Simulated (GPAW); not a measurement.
# Ge chain with a Se atom bridging one bond: current against bias, fitted and tested on a withheld row

System: Ge chain with a Se atom bridging one bond, 10 Ge and 1 Se in the cell. Cell as run: a = 9.000, b = 9.000, c = 23.700 Å, angles 90.0, 90.0, 90.0°, 11 atoms. From the study “A Ge chain with a Se atom bridging one bond: transmission at several levels”.

Method: GPAW LCAO, PAW setups; Landauer transmission from Green's functions with principal layers (ASE), zero bias; GPAW LCAO, PAW setups; Landauer transmission from Green's functions with principal layers (ASE), zero bias (GPAW 26.7.0). Settings shared by all rows: DZP basis, PBE, grid spacing 0.2 Å, smearing width 0.1 eV, energies (-2, 2, 0.05) eV, broadening 0.0001 eV, 1×1×3 SCF mesh, 16 k-points along the leads, period 7.05 Å, temperature 77 K. The geometry was built from estimated bond lengths and not relaxed, so the numbers describe this model structure. The currents use the zero-bias T(E) throughout, which holds only while the bias is small against the distance to the nearest feature.

Current through one cell, from the zero-bias transmission. not self-consistent under bias; the bias window is split evenly.

Computed values, one withheld:

```csv
bias (V),current (μA)
0.1,8.5
0.2,17.0
0.5,?
1,86.3
1.5,130.5
2,175.2
```

Choose a law, fit it, and give the withheld current (bias = 0.5 V).

**Law.** With a transmission fixed at zero bias and a window split evenly, the current is odd in the bias: the first term is the conductance and the next ones follow the change of the transmission across the window. In symbols, I = c1 V + c3 V³ + c5 V⁵, with current in μA.

**Fit.** Least squares on 5 rows gives c1 = 85.418, c3 = 0.92432 and c5 = -0.09484.

```csv
bias (V),computed,fit,computed − fit
0.1,8.5,8.54,-0.04
0.2,17.0,17.09,-0.09
1,86.3,86.25,0.05
1.5,130.5,130.53,-0.03
2,175.2,175.20,0.00
```

In this fit the linear term is a conductance of 1.1 G₀ (G₀ = 77.48 μS).

**Prediction.** At bias = 0.5 V the law predicts 42.82 μA. The computed value is 42.7 μA, 0.12 below the prediction (0.3 % of it). The row lies between fitted rows, so this is an interpolation. The miss is 2.3 times the rms residual of the fit, 0.05.

Measured cost: 21 s on 1 thread of Arm Neoverse V2, shared host (GPAW, transmission, PBE, LCAO, Ge10Se, 11 atoms, k-mesh 1×1×3, basis dzp, transverse mesh 1×1).

[Logs are printed without paths, hosts, clocks, repeated set-up lines and the standing remarks that a program may print on its own settings, such as how far it seeks lower states.]

[Hosts, paths, dates, database ids (printed as entryN), source tags and the programs' standing remarks are cut or masked in the printed files.]
